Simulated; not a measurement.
# Simulated STM of Ru(0001)-(2x1)-Ce surface alloy

What would an STM show on Ru(0001)-(2x1)-Ce surface alloy at several biases?

Program: an electronic-structure code. Level of theory: plane-wave DFT, PBE-D3(BJ), built-in PAW, in the first sound run; inputs show where later runs differ. Results are calculated unless marked as measured.

## Step 1: The structure

The cell holds 8 atoms: 7 Ru and 1 Ce. Cell: a = 5.400 Å, b = 2.700 Å, c = 24.643 Å, α = 90.0°, β = 90.0°, γ = 60.0°. Vacuum lies along c.

## Step 2: Relaxing the slab

The structure is relaxed first, because levels and dipoles at a surface follow the positions of the outer atoms.

Input file input.yaml:

```yaml
crystal:
  lattice:
    - [5.4, 0.0, 0.0]
    - [1.35, 2.3382685902, 0.0]
    - [0.0, 0.0, 24.6432]
  atoms:
    - { symbol: Ru, position: [0.33333333, 0.66666667, 0.3449227373] }
    - { symbol: Ru, position: [0.83333333, 0.66666667, 0.3449227373] }
    - { symbol: Ru, position: [0.0, 0.0, 0.4316971822] }
    - { symbol: Ru, position: [0.5, 0.0, 0.4316971822] }
    - { symbol: Ru, position: [0.33333333, 0.66666667, 0.5184716271] }
    - { symbol: Ru, position: [0.83333333, 0.66666667, 0.5184716271] }
    - { symbol: Ru, position: [0.0, 0.0, 0.6052460719] }
    - { symbol: Ce, position: [0.5, 0.0, 0.6550772627] }
kpoints:
  mp_grid: { grid: [6, 12, 1] }
hamiltonian:
  xc: pbe
  dispersion: d3bj
scf:
  occupations: { method: fermi_dirac, width: 0.1 }
  convergence: { dr2_threshold: 1.0e-08 }
efield:
  axis: 3
  dipole_correction: true
  ramp_position: 0.97
  ramp_width: 0.06
relax:
  f_tol: 0.015
  max_steps: 90
  constraints: [{ sites: [0, 1, 2, 3] }]
output:
  write_potential: true
  write_density: true
  volumetric_format: npy
```

Started as:

```sh
> dft run input.yaml --threads 4 --pin off --max-ram 6144MiB --backend cpu --events-out ev --progress --plain --runs-dir out
```

Numbers of over 12 decimals in the logs are rounded to 6 here.

Log:

```text
Engine: dft, x86_64-unknown-linux-gnu
Pseudopotentials: kind: paw
Pseudopotential: Ru, paw, valence charge 16, recommended cutoff 420 eV (normal), Ru.paw
Pseudopotential: Ce, paw, valence charge 12, recommended cutoff 420 eV (normal), Ce.paw
Functional definition: PBE
  parameter kappa = 0.804
  parameter beta = 0.066725
  exchange = pbe_x(kappa = kappa, mu = beta*pi^2/3)
  correlation = pbe_c(beta = beta)
Crystal: 8 atoms, lattice volume = 311.161 Å³
Basis set: ecut = 420 eV, 6073 PW (Γ), exchange–correlation on 80×40×360 points (8 copies of the dense FFT grid, shifted against one another)
Bands: 75, of which v1, the nominal top of the filled ones, is band 62 counted from 1 (61 counted from 0)
Symmetry: 2 space group operations
Space group: Pm (ITA 6), of the structure as read, at distance tolerance 6.8e-5 Å
k-points: 25 of 72 (time reversal used)
Non-local potential: Ru, projectors of the file, l = 0: 3, l = 1: 2, l = 2: 2, l = 3: 1
Non-local potential: Ce, projectors of the file, l = 0: 3, l = 1: 2, l = 2: 2, l = 3: 3
PAW form: soft (Blöchl's): semilocal exchange-correlation on the pseudo side does not see the compensation charge
PAW one-centre angular grid: Ru, 590 points (default); XC on 64 Gauss nodes
PAW one-centre angular grid: Ce, 590 points (default); XC on 64 Gauss nodes
Initial density: superposition of atomic densities (neutral atoms: chi_scale 0, normalization atom), corrected by the library's trained network
Initial wavefunctions: pseudopotential atomic-orbital guess
Functional: x = pbe(κ = 0.804, μ = 0.219515), c = pbe(β = 0.066725)
SCF iter   1: F=—  HF=-47726.649166 eV  |F-HF|=—  |Δ(HF+E_count)|=         —  Δρ=3.31e-2  dr2=1.69e1  ethr=1.77e-3  p=0.189 e·Å  D=1.10e-1 V/Å  ΔV_dip=-2.71 eV  dr2_dipole=6.29e0  V_vac-E_F(+/−)=2.18/4.89 eV  ⟨swp⟩=8.0  Hψ=8290  notcnv=0
efield: sawtooth ramp at fractional position 0.9700 (set: `efield.ramp_position`, or a place that a band, a saddle search or an elastic batch's reference lends), width 0.0600; the density the first Hamiltonian is built on has a dipole p = 0.189 e·Å; the dipole correction subtracts the counter field D = 1.10e-1 V/Å, which shifts the + side's vacuum level by -2.71 eV against the − side's; the planar-averaged density in the ramp window peaks in size at 5.8e-5 e/Å³
preconditioner: auto → LDOS  [metal: Δε(μ)=0.009 eV  Ē_g=4.755 eV  σ=0.100 eV  W_gap=0.02  n_scr=50 (ndim 8)  ℏωp=17.1 eV  f_vac=0.551  D(μ)=14.00/eV (n_scr^D=128)  β→1.0]
SCF iter   2: F=—  HF=-47726.529787 eV  |F-HF|=—  |Δ(HF+E_count)|=   1.19e-1  Δρ=7.41e-3  dr2=2.86e-1  ethr=1.77e-3  p=0.180 e·Å  D=1.04e-1 V/Å  ΔV_dip=-2.57 eV  dr2_dipole=3.20e-6  V_vac-E_F(+/−)=2.42/5.00 eV  ⟨swp⟩=2.2  Hψ=2697  notcnv=0
SCF iter   3: F=—  HF=-47726.515929 eV  |F-HF|=—  |Δ(HF+E_count)|=   1.39e-2  Δρ=4.05e-3  dr2=1.61e-1  ethr=2.31e-4  p=0.186 e·Å  D=1.08e-1 V/Å  ΔV_dip=-2.66 eV  dr2_dipole=4.93e-2  V_vac-E_F(+/−)=2.39/5.05 eV  ⟨swp⟩=3.1  Hψ=3257  notcnv=0
SCF iter   4: F=—  HF=-47726.500155 eV  |F-HF|=—  |Δ(HF+E_count)|=   1.58e-2  Δρ=9.59e-4  dr2=3.14e-3  ethr=1.30e-4  p=0.182 e·Å  D=1.06e-1 V/Å  ΔV_dip=-2.61 eV  dr2_dipole=4.17e-4  V_vac-E_F(+/−)=2.44/5.05 eV  ⟨swp⟩=2.1  Hψ=3109  notcnv=0
SCF iter   5: F=—  HF=-47726.500197 eV  |F-HF|=—  |Δ(HF+E_count)|=   4.20e-5  Δρ=2.69e-4  dr2=1.37e-4  ethr=2.53e-6  p=0.182 e·Å  D=1.06e-1 V/Å  ΔV_dip=-2.62 eV  dr2_dipole=1.58e-6  V_vac-E_F(+/−)=2.44/5.06 eV  ⟨swp⟩=2.8  Hψ=3652  notcnv=0
SCF iter   6: F=—  HF=-47726.500486 eV  |F-HF|=—  |Δ(HF+E_count)|=   2.88e-4  Δρ=1.29e-4  dr2=6.90e-5  ethr=1.11e-7  p=0.183 e·Å  D=1.06e-1 V/Å  ΔV_dip=-2.62 eV  dr2_dipole=2.05e-5  V_vac-E_F(+/−)=2.44/5.06 eV  ⟨swp⟩=2.3  Hψ=3207  notcnv=0
SCF iter   7: F=—  HF=-47726.500548 eV  |F-HF|=—  |Δ(HF+E_count)|=   6.23e-5  Δρ=4.88e-5  dr2=4.25e-5  ethr=5.56e-8  p=0.183 e·Å  D=1.07e-1 V/Å  ΔV_dip=-2.62 eV  dr2_dipole=2.29e-5  V_vac-E_F(+/−)=2.44/5.07 eV  ⟨swp⟩=2.0  Hψ=2978  notcnv=0
SCF iter   8: F=—  HF=-47726.500544 eV  |F-HF|=—  |Δ(HF+E_count)|=   4.19e-6  Δρ=2.67e-5  dr2=4.27e-6  ethr=3.43e-8  p=0.183 e·Å  D=1.07e-1 V/Å  ΔV_dip=-2.63 eV  dr2_dipole=1.92e-6  V_vac-E_F(+/−)=2.44/5.07 eV  ⟨swp⟩=2.0  Hψ=2144  notcnv=0
SCF iter   9: F=—  HF=-47726.500538 eV  |F-HF|=—  |Δ(HF+E_count)|=   6.17e-6  Δρ=7.84e-6  dr2=2.35e-7  ethr=3.44e-9  p=0.184 e·Å  D=1.07e-1 V/Å  ΔV_dip=-2.63 eV  dr2_dipole=4.71e-8  V_vac-E_F(+/−)=2.44/5.07 eV  ⟨swp⟩=2.1  Hψ=3098  notcnv=0
SCF iter  10: F=—  HF=-47726.500538 eV  |F-HF|=—  |Δ(HF+E_count)|=   2.66e-7  Δρ=3.65e-6  dr2=5.69e-8  ethr=1.89e-10  p=0.184 e·Å  D=1.07e-1 V/Å  ΔV_dip=-2.63 eV  dr2_dipole=4.19e-9  V_vac-E_F(+/−)=2.44/5.07 eV  ⟨swp⟩=2.2  Hψ=2987  notcnv=0
SCF iter  11: F=—  HF=-47726.500538 eV  |F-HF|=—  |Δ(HF+E_count)|=   5.72e-8  Δρ=1.70e-6  dr2=3.40e-8  ethr=4.59e-11  p=0.184 e·Å  D=1.07e-1 V/Å  ΔV_dip=-2.63 eV  dr2_dipole=5.95e-9  V_vac-E_F(+/−)=2.44/5.07 eV  ⟨swp⟩=2.7  Hψ=3513  notcnv=0
SCF iter  12: F=-47726.500538 eV  HF=-47726.500538 eV  |F-HF|=3.43e-9  |Δ(HF+E_count)|=   1.12e-8  Δρ=7.55e-7  dr2=3.51e-9  ethr=8.06e-12  p=0.184 e·Å  D=1.07e-1 V/Å  ΔV_dip=-2.63 eV  dr2_dipole=8.77e-12  V_vac-E_F(+/−)=2.44/5.07 eV  ⟨swp⟩=8.4  Hψ=14823  notcnv=0
SCF 1 converged in 12 iterations: F = -47726.500538 eV  dr2 = 3.51e-9
  greatest PAW one-centre occupation: 0.999 electrons in one spin orbital (limit 2), on the Ru atom at site 6 (counted from 0), in its partial waves of l = 0
relax step   1: F+E_penalty+E_count = -47726.50053792 eV  Δ(F+E_penalty+E_count) = +0.000e0 eV  max|allowed force component| = 1.317e0 eV/Å  Δτ_max = 0.0000 Å  (12 SCF iters, accepted)
Initial density: handed on by an earlier stage of this run
Initial wavefunctions: those handed on with the density
iter 1 solved again at ethr=1.57e-3 eV; its pass at ethr=3.10e-3 eV (dr2=1.94e0 eV) is discarded
SCF iter   1: F=—  HF=-47726.863822 eV  |F-HF|=—  |Δ(HF+E_count)|=         —  Δρ=1.16e-2  dr2=1.98e0  ethr=1.57e-3  p=0.184 e·Å  D=1.07e-1 V/Å  ΔV_dip=-2.63 eV  dr2_dipole=8.11e-3  V_vac-E_F(+/−)=2.47/5.10 eV  ⟨swp⟩=1.0  Hψ=7056  notcnv=0
efield: sawtooth ramp at fractional position 0.9700 (set: `efield.ramp_position`, or a place that a band, a saddle search or an elastic batch's reference lends), width 0.0600; the density the first Hamiltonian is built on has a dipole p = 0.184 e·Å; the dipole correction subtracts the counter field D = 1.07e-1 V/Å, which shifts the + side's vacuum level by -2.63 eV against the − side's; the planar-averaged density in the ramp window peaks in size at 2.8e-6 e/Å³
[...]
SCF 3 converged in 11 iterations: F = -47726.915567 eV  dr2 = 7.59e-9
relax step   3: F+E_penalty+E_count = -47726.91556692 eV  Δ(F+E_penalty+E_count) = -1.710e-1 eV  max|allowed force component| = 6.550e-1 eV/Å  Δτ_max = 0.1950 Å  (11 SCF iters, accepted)
[...]
relax step   4: F+E_penalty+E_count = -47726.99961537 eV  Δ(F+E_penalty+E_count) = -8.405e-2 eV  max|allowed force component| = 1.611e-1 eV/Å  Δτ_max = 0.2000 Å  (12 SCF iters, accepted)
[...]
relax step   5: F+E_penalty+E_count = -47726.99738265 eV  Δ(F+E_penalty+E_count) = +2.233e-3 eV  max|allowed force component| = 1.836e-1 eV/Å  Δτ_max = 0.0746 Å  (10 SCF iters, rejected (line search))
[...]
relax step   6: F+E_penalty+E_count = -47727.00495055 eV  Δ(F+E_penalty+E_count) = -5.335e-3 eV  max|allowed force component| = 5.448e-2 eV/Å  Δτ_max = 0.0373 Å  (9 SCF iters, accepted)
SCF iter   1: F=—  HF=-47727.006795 eV  |F-HF|=—  |Δ(HF+E_count)|=         —  Δρ=9.91e-4  dr2=1.07e-2  ethr=2.08e-5  p=0.146 e·Å  D=8.46e-2 V/Å  ΔV_dip=-2.09 eV  dr2_dipole=5.65e-4  V_vac-E_F(+/−)=3.02/5.11 eV  ⟨swp⟩=2.4  Hψ=3526  notcnv=0
efield: sawtooth ramp at fractional position 0.9700 (set: `efield.ramp_position`, or a place that a band, a saddle search or an elastic batch's reference lends), width 0.0600; the density the first Hamiltonian is built on has a dipole p = 0.146 e·Å; the dipole correction subtracts the counter field D = 8.46e-2 V/Å, which shifts the + side's vacuum level by -2.09 eV against the − side's; the planar-averaged density in the ramp window peaks in size at 2.0e-6 e/Å³
preconditioner: auto → LDOS  [metal: Δε(μ)=0.023 eV  Ē_g=5.047 eV  σ=0.100 eV  W_gap=0.06  n_scr=50 (ndim 8)  ℏωp=17.1 eV  f_vac=0.569  D(μ)=10.18/eV (n_scr^D=58)  β→1.0]
SCF iter   2: F=—  HF=-47727.006870 eV  |F-HF|=—  |Δ(HF+E_count)|=   7.55e-5  Δρ=9.93e-4  dr2=8.42e-3  ethr=8.66e-6  p=0.145 e·Å  D=8.45e-2 V/Å  ΔV_dip=-2.08 eV  dr2_dipole=2.18e-5  V_vac-E_F(+/−)=3.03/5.11 eV  ⟨swp⟩=2.4  Hψ=3139  notcnv=0
SCF iter   3: F=—  HF=-47727.005692 eV  |F-HF|=—  |Δ(HF+E_count)|=   1.18e-3  Δρ=1.64e-4  dr2=8.56e-5  ethr=6.79e-6  p=0.145 e·Å  D=8.41e-2 V/Å  ΔV_dip=-2.07 eV  dr2_dipole=7.43e-6  V_vac-E_F(+/−)=3.03/5.11 eV  ⟨swp⟩=2.0  Hψ=2743  notcnv=0
SCF iter   4: F=—  HF=-47727.005707 eV  |F-HF|=—  |Δ(HF+E_count)|=   1.46e-5  Δρ=6.99e-5  dr2=2.50e-5  ethr=6.90e-8  p=0.144 e·Å  D=8.39e-2 V/Å  ΔV_dip=-2.07 eV  dr2_dipole=2.98e-6  V_vac-E_F(+/−)=3.04/5.11 eV  ⟨swp⟩=3.0  Hψ=4139  notcnv=0
SCF iter   5: F=—  HF=-47727.005715 eV  |F-HF|=—  |Δ(HF+E_count)|=   7.86e-6  Δρ=2.69e-5  dr2=3.95e-6  ethr=2.02e-8  p=0.144 e·Å  D=8.38e-2 V/Å  ΔV_dip=-2.06 eV  dr2_dipole=1.78e-7  V_vac-E_F(+/−)=3.04/5.11 eV  ⟨swp⟩=2.0  Hψ=2805  notcnv=0
SCF iter   6: F=—  HF=-47727.005699 eV  |F-HF|=—  |Δ(HF+E_count)|=   1.60e-5  Δρ=1.44e-5  dr2=1.90e-6  ethr=3.18e-9  p=0.144 e·Å  D=8.37e-2 V/Å  ΔV_dip=-2.06 eV  dr2_dipole=3.49e-7  V_vac-E_F(+/−)=3.04/5.11 eV  ⟨swp⟩=3.2  Hψ=4235  notcnv=0
SCF iter   7: F=—  HF=-47727.005699 eV  |F-HF|=—  |Δ(HF+E_count)|=   4.46e-7  Δρ=8.24e-6  dr2=3.86e-7  ethr=1.53e-9  p=0.144 e·Å  D=8.37e-2 V/Å  ΔV_dip=-2.06 eV  dr2_dipole=4.89e-8  V_vac-E_F(+/−)=3.04/5.11 eV  ⟨swp⟩=2.3  Hψ=2755  notcnv=0
SCF iter   8: F=—  HF=-47727.005699 eV  |F-HF|=—  |Δ(HF+E_count)|=   2.81e-7  Δρ=3.63e-6  dr2=6.06e-8  ethr=3.12e-10  p=0.144 e·Å  D=8.37e-2 V/Å  ΔV_dip=-2.06 eV  dr2_dipole=2.89e-9  V_vac-E_F(+/−)=3.05/5.11 eV  ⟨swp⟩=2.1  Hψ=2944  notcnv=0
SCF iter   9: F=-47727.005699 eV  HF=-47727.005699 eV  |F-HF|=7.87e-9  |Δ(HF+E_count)|=   5.56e-8  Δρ=6.91e-7  dr2=2.20e-9  ethr=8.06e-12  p=0.144 e·Å  D=8.37e-2 V/Å  ΔV_dip=-2.06 eV  dr2_dipole=2.46e-10  V_vac-E_F(+/−)=3.05/5.11 eV  ⟨swp⟩=8.9  Hψ=16925  notcnv=0
SCF 7 converged in 9 iterations: F = -47727.005699 eV  dr2 = 2.20e-9
relax step   7: F+E_penalty+E_count = -47727.00569949 eV  Δ(F+E_penalty+E_count) = -7.489e-4 eV  max|allowed force component| = 9.347e-3 eV/Å  Δτ_max = 0.0182 Å  (9 SCF iters, accepted)
NSCF: frozen V_eff on 25 k-points
the band table was solved once a step of the walk had ended and its energy, with any forces and stress, was formed, with the checks that follow a solve (8299 applications of the Hamiltonian). They found nothing against the state; the energy, forces and stress were not computed again (output.eigenvalues in the input reference)
WARN: The input density's exchange-correlation potential varies sharply where the density is thin. Do not read a vacuum level from v_tot or v_xc, or from such a field of the output density. On a cell that repeats whose density bears no net charge and no dipole along the vacuum's axis use v_es (v_loc + v_h of the components); under efield.dipole_correction with no amplitude use v_es + v_field, which holds any external [...]
SCF converged after 9 iterations
Free energy (F): -47727.005699 eV
Harris-Foulkes:  -47727.005699 eV  (|F-HF|=7.87e-9)
Internal energy: -47726.662286 eV  (E = F + TS)
E sigma→0 (E₀):  -47726.833993 eV
Entropy (-TS):   -0.343413 eV (-42.927 meV/atom)
Fermi energy:    6.110804 eV
Dipole field:    D = 0.083671 V/Å  (p = 0.143879 e·Å, saw-weighted, corrected)
Work function:   Φ+ = 3.0450 eV   Φ− = 5.1069 eV
Levels:          The Fermi level and band energies are counted from a zero that moves with the ramp; work functions are not
--- Per-component energies (eV) ---
  E_band       = -2404.172464
  E_kinetic    = 3978.577967
  E_local      = -202872.541481  (includes V_loc(G=0)·N_el)
  E_nonlocal   = 2366.321265
  E_hartree    = 98779.193417
  E_xc         = -1556.412748
  E_vxc        = -1921.493824  (∫ρ·V_xc dr)
  E_paw        = -29706.560088  (= ΣΔE_a)
  E_vpaw       = -1520.395596  (= ΣTr[D̂ρ^β])
  E_aug_tail   = -0.001347  (compensation charges beyond the density's cutoff)
  E_efield     = 0.006019  (sawtooth field / dipole correction)
  E_vefield    = 6.975444  (∫n·V_field dr)
  E_ewald      = 81288.539188
  E_disp       = -3.784479  (pairwise vdW)
  E_smearing   = -0.343413  (= −TS)
  E_closure    = 0.000000  (closes the sum)
  Σ components = -47727.005699   (vs F -47727.005699, Δ=0.00e0)
--- Forces (eV/Å), atoms counted from 1 ---
  atom   1  Ru    -0.01194055     0.00689388     0.59377840
  atom   2  Ru     0.00754511    -0.00435617     0.87708534
  atom   3  Ru    -0.02777517     0.01603600    -0.90573793
  atom   4  Ru     0.03544416    -0.02046370    -0.56523806
  atom   5  Ru     0.00459815    -0.00265474    -0.00272260
  atom   6  Ru    -0.00934716     0.00539659    -0.00647853
  atom   7  Ru    -0.00092331     0.00053307     0.00806869
  atom   8  Ce     0.00240370    -0.00138778     0.00122906
  max |Σ_I F_I| component: 1.56e-5 eV/Å
--- Band table (eV; the first three rows and the last of 25) ---
  k-point 0: bands = [... 58 lower, 5.4925, 5.5714, 5.9419, 6.2500, 6.3055, 6.4056, 6.4482, 6.7129, ... 9 higher]
  k-point 1: bands = [... 58 lower, 5.3669, 5.5075, 5.6326, 5.9142, 6.0981, 6.3687, 6.4310, 6.4911, ... 9 higher]
  k-point 2: bands = [... 58 lower, 5.0407, 5.1228, 5.3123, 5.5168, 5.7161, 6.1949, 6.4190, 6.4400, ... 9 higher]
  k-point 24: bands = [... 58 lower, 5.6098, 5.8007, 5.8325, 6.0653, 6.3055, 6.3730, 6.7028, 6.7636, ... 9 higher]
--- Relaxed structure (7 steps of the walk, 6 accepted, 0 SCFs on fresh bases) ---
  F+E_penalty+E_count = -47727.00569949 eV   max|allowed force component| = 9.347e-3 eV/Å
  atoms:
    - { symbol: Ru, position: [0.333333, 0.666667, 0.344923] }
    - { symbol: Ru, position: [0.833333, 0.666667, 0.344923] }
    - { symbol: Ru, position: [0.0, 0.0, 0.431697] }
    - { symbol: Ru, position: [0.500000, 0.0, 0.431697] }
    - { symbol: Ru, position: [0.337590, 0.662410, 0.517136] }
    - { symbol: Ru, position: [0.834649, 0.665351, 0.516844] }
    - { symbol: Ru, position: [-0.012823, 0.012823, 0.604689] }
    - { symbol: Ce, position: [0.489484, 0.010516, 0.629360] }
```

Wall time 34 s (4 threads of AMD EPYC 9R45, shared host); peak memory 1.1 GiB; 2.2 min of CPU time.

This run has no spin polarisation, although Ce can carry a moment.

Relaxation path:

| step | energy less that of the first step (eV) | largest force component (eV/Å) |
| --- | --- | --- |
| 1 | 0.0000 | 1.3168 |
| 2 | -0.2441 | 1.0579 |
| 3 | -0.4150 | 0.6550 |
| 4 | -0.4991 | 0.1611 |
| 5 | -0.4968 | 0.1836 |
| 6 | -0.5044 | 0.0545 |
| 7 | -0.5052 | 0.0093 |

Relaxation step 5 was tried and not accepted.

Forces are held to the 2 operations that the run works with; a distortion that breaks them can't arise in this run.

The atoms that moved most (Å):

| atom | dx | dy | dz | length |
| --- | --- | --- | --- | --- |
| Ce8 | -0.043 | 0.025 | -0.634 | 0.636 |
| Ru7 | -0.052 | 0.030 | -0.014 | 0.062 |
| Ru6 | 0.005 | -0.003 | -0.040 | 0.041 |
| Ru5 | 0.017 | -0.010 | -0.033 | 0.038 |

Numbers from this step:

| Item | Value |
| --- | --- |
| energy at zero smearing | -47726.8340 eV |
| work function, upper face | 3.045 eV |
| work function, lower face | 5.107 eV |
| dipole along the normal | 0.1439 e·Å |
| step between the vacuum levels | -2.062 eV |

The relaxation took 7 steps and lowered the energy by 0.51 eV; the largest force on the free atoms ends at 0.0093 eV/Å.

The work function of the upper face is 3.05 eV.

(Continued in part 2 of 3.)

[Logs are printed without paths, hosts, clocks, repeated set-up lines and the standing remarks that a program may print on its own settings, such as how far it seeks lower states.]

[Hosts, paths, dates, database ids (printed as entryN), source tags and the programs' standing remarks are cut or masked in the printed files.]
